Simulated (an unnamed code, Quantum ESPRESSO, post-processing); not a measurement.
# Conductance against width: a Si chain with one bond drawn out, part 2 of 2

Wanted: T at the Fermi level along a series, and its decay constant, for a Si chain with one bond drawn out.

Quantum ESPRESSO 7.5; plane-wave DFT, LDA, GBRV ultrasoft pseudopotentials; cross-check by the unnamed code with PAW datasets.

So far. Step 9 (Transmission with pwcond.x, 2 Å): T goes from 0.778 to 0.125, a factor of 6.2. Step 10 (Cross-check with the unnamed code, 2 Å): the unnamed code finds T = 0.104 against pwcond's 0.125.

### 12. Transmission with pwcond.x, 3 Å

The input, j3.cond.in:

```
&inputcond
  outdir = './out'
  prefixt = 'j3.scf'
  tran_file = 'j3.cond.dat'
  bdl = 0.5866666667
  bds = 3.3333333333
  ikind = 1
  ewind = 4.0
  epsproj = 1e-05
  nz1 = 7
  energy0 = 2.0
  denergy = -0.1
/
1
  0.00000000 0.00000000 1.00000000
41
```

Launch:

```
> OMP_NUM_THREADS=1 mpirun -n 4 pwcond.x -in j3.cond.in > j3.cond.out
```

Hardware: 4 MPI ranks of Arm Neoverse V1, shared host.

This step gave:

```
transmission at the Fermi level, one spin : 0.01055
conductance                               : 0.01055 G₀
```

Per spin. The transmission by energy, zero at the Fermi level:

energy (eV), transmission and a bar:
```
    -2.00     0.0000 
    -1.90     0.0000 
    -1.80     0.0000 
    -1.70     0.0000 
    -1.60     0.0000 
    -1.50     0.0000 
    -1.40     0.0000 
    -1.20     0.0002 
    -1.10     0.0002 
    -1.00     0.0002 
    -0.90     0.0009 #
    -0.80     0.0016 #
    -0.70     0.0023 ##
    -0.60     0.0031 ##
    -0.50     0.0039 ###
    -0.40     0.0049 ####
    -0.30     0.0060 ####
    -0.20     0.0074 ######
    -0.10     0.0090 #######
     0.00     0.0105 ########
     0.10     0.0118 #########
     0.20     0.0125 #########
     0.30     0.0125 #########
     0.40     0.0088 #######
     0.50     0.0124 #########
     0.60     0.0142 ###########
     0.70     0.0150 ###########
     0.80     0.0159 ############
     0.90     0.0170 #############
     1.00     0.0182 ##############
     1.10     0.0195 ###############
     1.20     0.0210 ################
     1.40     0.0245 ##################
     1.50     0.0266 ####################
     1.60     0.0288 #####################
     1.70     0.0313 #######################
     1.80     0.0340 #########################
     1.90     0.0370 ############################
     2.00     0.0402 ##############################
```

T goes from 0.125 to 0.0105, a factor of 12.

### 13. The same in the unnamed code, 3 Å

Level of this step: plane-wave DFT, LDA, unnamed-code PAW (unnamed code).

The input, input.yaml:

```yaml
crystal:
  lattice:
    - [7.5, 0.0, 0.0]
    - [0.0, 7.5, 0.0]
    - [0.0, 0.0, 25.0]
  atoms:
    - { symbol: Si, position: [0.5, 0.5, 0.0] }
    - { symbol: Si, position: [0.5, 0.5, 0.088] }
    - { symbol: Si, position: [0.5, 0.5, 0.176] }
    - { symbol: Si, position: [0.5, 0.5, 0.264] }
    - { symbol: Si, position: [0.5, 0.5, 0.352] }
    - { symbol: Si, position: [0.5, 0.5, 0.56] }
    - { symbol: Si, position: [0.5, 0.5, 0.648] }
    - { symbol: Si, position: [0.5, 0.5, 0.736] }
    - { symbol: Si, position: [0.5, 0.5, 0.824] }
    - { symbol: Si, position: [0.5, 0.5, 0.912] }
kpoints:
  mp_grid: { grid: [1, 1, 4] }
hamiltonian:
  xc: lda
scf:
  occupations: { method: fermi_dirac, width: 0.1 }
  convergence: { dr2_threshold: 1.0e-08 }
output:
  transmission:
    leads: [[0, 1]]
    e_range: [-2.0, 2.0]
    de: 0.05
    kmesh: [1, 1]
    reduced_basis: true
  write_potential: true
  write_density: true
  volumetric_format: npy
```

Launch:

```
> dft run input.yaml --threads 4 --pin off --max-ram 8192MiB --backend cpu --events-out ev --progress --plain --runs-dir out
```

Run time: 27 s. Hardware: 4 threads; peak memory 1.3 GiB; 96 s of CPU time.

Numbers from this step:

| Item | Value |
| --- | --- |
| free energy | -6062.8112 eV |
| energy at zero smearing | -6062.6265 eV |
| smearing term TS | 0.3693 eV |
| Fermi energy | -3.527 eV |
| transmission at the Fermi level, one spin | 0.009111 |
| step of the lead's Hamiltonian over a period | 39.7 meV |

Per spin. The transmission by energy, zero at the Fermi level:

energy (eV), transmission and a bar:
```
   -2.000     0.0000 
   -1.800     0.0000 
   -1.600     0.0000 
   -1.400     0.0000 
   -1.200     0.0001 
   -1.000     0.0003 
   -0.800     0.0015 #
   -0.600     0.0030 ##
   -0.400     0.0050 ####
   -0.200     0.0073 ######
    0.000     0.0091 #######
    0.200     0.0104 ########
    0.400     0.0117 #########
    0.600     0.0133 ##########
    0.800     0.0152 ############
    1.000     0.0176 ##############
    1.200     0.0205 ################
    1.400     0.0240 ##################
    1.600     0.0281 ######################
    1.800     0.0331 #########################
    2.000     0.0391 ##############################
```

The unnamed code finds T = 0.00911 against pwcond's 0.0105.

### 14. SCF with pw.x, 4 Å

Level of this step: plane-wave DFT, LDA, GBRV ultrasoft pseudopotentials (Quantum ESPRESSO 7.5).

The input, j4.scf.in:

```
&control
  prefix = 'j4.scf'
  outdir = './out'
  pseudo_dir = './pseudo'
  calculation = 'scf'
  tprnfor = .true.
/
&system
  ibrav = 0
  nat = 10
  ntyp = 1
  ecutwfc = 34
  ecutrho = 170
  occupations = 'smearing'
  smearing = 'mv'
  degauss = 0.01
/
&electrons
  conv_thr = 1e-07
  mixing_beta = 0.25
  electron_maxstep = 120
  mixing_mode = 'local-TF'
/
ATOMIC_SPECIES
  Si  28.0850  si_lda_v1.uspp.F.UPF
CELL_PARAMETERS angstrom
  7.50000000000000 0.00000000000000 0.00000000000000
  0.00000000000000 7.50000000000000 0.00000000000000
  0.00000000000000 0.00000000000000 26.00000000000000
ATOMIC_POSITIONS crystal
  Si  0.500000000000 0.500000000000 0.000000000000
  Si  0.500000000000 0.500000000000 0.084615384615
  Si  0.500000000000 0.500000000000 0.169230769231
  Si  0.500000000000 0.500000000000 0.253846153846
  Si  0.500000000000 0.500000000000 0.338461538462
  Si  0.500000000000 0.500000000000 0.576923076923
  Si  0.500000000000 0.500000000000 0.661538461538
  Si  0.500000000000 0.500000000000 0.746153846154
  Si  0.500000000000 0.500000000000 0.830769230769
  Si  0.500000000000 0.500000000000 0.915384615385
K_POINTS automatic
  1 1 3 0 0 0
```

Launch:

```
> OMP_NUM_THREADS=1 mpirun -n 4 pw.x -nk 1 -in j4.scf.in > j4.scf.out
```

Read from the output:

```
free energy  : -1286.3497 eV
Fermi energy : -3.545 eV
```

### 15. The open system, 4 Å

The input, j4.cond.in:

```
&inputcond
  outdir = './out'
  prefixt = 'j4.scf'
  tran_file = 'j4.cond.dat'
  bdl = 0.5866666667
  bds = 3.4666666667
  ikind = 1
  ewind = 4.0
  epsproj = 1e-05
  nz1 = 7
  energy0 = 2.0
  denergy = -0.1
/
1
  0.00000000 0.00000000 1.00000000
41
```

Launch:

```
> OMP_NUM_THREADS=1 mpirun -n 4 pwcond.x -in j4.cond.in > j4.cond.out
```

This step gave:

| Property | Result |
| --- | --- |
| transmission at the Fermi level, one spin | 8.68e-4 |
| conductance | 8.68e-4 G₀ |

Per spin. Table of transmission by energy, zero at the Fermi level:

```
energy (eV)  transmission
      -2.00             0
      -1.90             0
      -1.70             0
      -1.60             0
      -1.40             0
      -1.30        3.0e-6
      -1.20        7.2e-6
      -1.00        1.2e-5
      -0.90        6.0e-5
      -0.80        1.1e-4
      -0.60        2.4e-4
      -0.50        3.1e-4
      -0.30        4.8e-4
      -0.20        6.0e-4
      -0.10        7.3e-4
       0.00        8.7e-4
       0.10        9.9e-4
       0.20       0.00109
       0.30       0.00116
       0.50       0.00130
       0.60       0.00150
       0.80       0.00182
       0.90       0.00200
       1.00       0.00222
       1.20       0.00274
       1.30       0.00305
       1.40       0.00340
       1.60       0.00426
       1.70       0.00478
       1.90       0.00607
       2.00       0.00687
```

T goes from 0.0105 to 8.7e-4, a factor of 12.

### 16. Cross-check with the unnamed code, 4 Å

Level of this step: plane-wave DFT, LDA, unnamed-code PAW (unnamed code).

input.yaml, the sections that differ from step 13:

```yaml
crystal:
  lattice:
    - [7.5, 0.0, 0.0]
    - [0.0, 7.5, 0.0]
    - [0.0, 0.0, 26.0]
  atoms:
    - { symbol: Si, position: [0.5, 0.5, 0.0] }
    - { symbol: Si, position: [0.5, 0.5, 0.0846153846] }
    - { symbol: Si, position: [0.5, 0.5, 0.1692307692] }
    - { symbol: Si, position: [0.5, 0.5, 0.2538461538] }
    - { symbol: Si, position: [0.5, 0.5, 0.3384615385] }
    - { symbol: Si, position: [0.5, 0.5, 0.5769230769] }
    - { symbol: Si, position: [0.5, 0.5, 0.6615384615] }
    - { symbol: Si, position: [0.5, 0.5, 0.7461538462] }
    - { symbol: Si, position: [0.5, 0.5, 0.8307692308] }
    - { symbol: Si, position: [0.5, 0.5, 0.9153846154] }
# kpoints, hamiltonian, scf, output: as in step 13
```

Launch:

```
> dft run input.yaml --threads 4 --pin off --max-ram 8192MiB --backend cpu --events-out ev --progress --plain --runs-dir out
```

Wall time 28 s (4 threads); peak memory 1.3 GiB; 1.7 min of CPU time.

Numbers from this step:

| Property | Result |
| --- | --- |
| free energy | -6062.7980 eV |
| energy at zero smearing | -6062.6129 eV |
| smearing term TS | 0.3702 eV |
| Fermi energy | -3.574 eV |
| transmission at the Fermi level, one spin | 7.73e-4 |

Per spin. Table of transmission by energy, zero at the Fermi level:

energy (eV), transmission and a bar:
```
    -2.00    0.00000 
    -1.90    0.00000 
    -1.80    0.00000 
    -1.70    0.00000 
    -1.55    0.00000 
    -1.45    0.00000 
    -1.35    0.00000 
    -1.25    0.00000 
    -1.15    0.00001 
    -1.05    0.00001 
    -0.90    0.00006 
    -0.80    0.00012 #
    -0.70    0.00017 #
    -0.60    0.00023 #
    -0.50    0.00031 #
    -0.40    0.00039 ##
    -0.25    0.00054 ##
    -0.15    0.00063 ###
    -0.05    0.00073 ###
     0.00    0.00077 ####
     0.05    0.00082 ####
     0.15    0.00090 ####
     0.25    0.00100 #####
     0.40    0.00115 #####
     0.50    0.00127 ######
     0.60    0.00140 ######
     0.70    0.00156 #######
     0.80    0.00172 ########
     0.90    0.00191 #########
     1.05    0.00224 ##########
     1.15    0.00250 ###########
     1.25    0.00278 #############
     1.35    0.00310 ##############
     1.45    0.00346 ################
     1.55    0.00387 ##################
     1.70    0.00460 #####################
     1.80    0.00517 ########################
     1.90    0.00583 ###########################
     2.00    0.00660 ##############################
```

The unnamed code finds T = 7.7e-4 against pwcond's 8.7e-4.

### 17. The series side by side

All levels:

```
level  T by pwcond  T by unnamed  lead channels
0.5 Å        2.344        2.222              3
1.2 Å       0.7784       0.6638              3
  2 Å       0.1251       0.1039              3
  3 Å      0.01055     0.009111              3
  4 Å      8.68e-4      7.73e-4              3
```

### 18. The arithmetic

G = 2.34 × 77.48 µS = 182 µS a cell, a resistance of 5.51 kΩ.

κ = ln(T₁/T₂)/(2Δd) = ln(0.01055/0.0008683)/(2 × 1 Å) = 1.25 1/Å.

### 19. Results

```
conductance a cell at 0.5 Å               : 2.34 G₀
conductance a cell at 1.2 Å               : 0.778 G₀
conductance a cell at 2 Å                 : 0.125 G₀
conductance a cell at 3 Å                 : 0.0105 G₀
conductance a cell at 4 Å                 : 8.7e-4 G₀
fall of ln T per Å over the last interval : 2.50
```

**Reading.** The conductance goes from 2.34 G₀ at 0.5 Å to 8.7e-4 G₀ at 4 Å (LDA, GBRV ultrasoft). Interval by interval ln T falls by 1.57, 2.29, 2.47 and 2.50 per Å. The last interval gives κ = 1.25 1/Å in T ∝ exp(−2κd), an apparent barrier of (κ/0.512)² = 5.9 eV. The unnamed code follows the series within a factor of 1.20. The geometries are as built, not relaxed, and the leads are short. Semilocal functionals lack the image potential in a vacuum gap.

[Logs are printed without paths, hosts, clocks, repeated set-up lines and the standing remarks that a program may print on its own settings, such as how far it seeks lower states.]

[Hosts, paths, dates, database ids (printed as entryN), source tags and the programs' standing remarks are cut or masked in the printed files.]

[Maps of the electrostatic potential energy from the unnamed code leave out the sawtooth potential of an applied field or a dipole correction, so their vacuum need not be flat; planar profiles and work functions include it.]
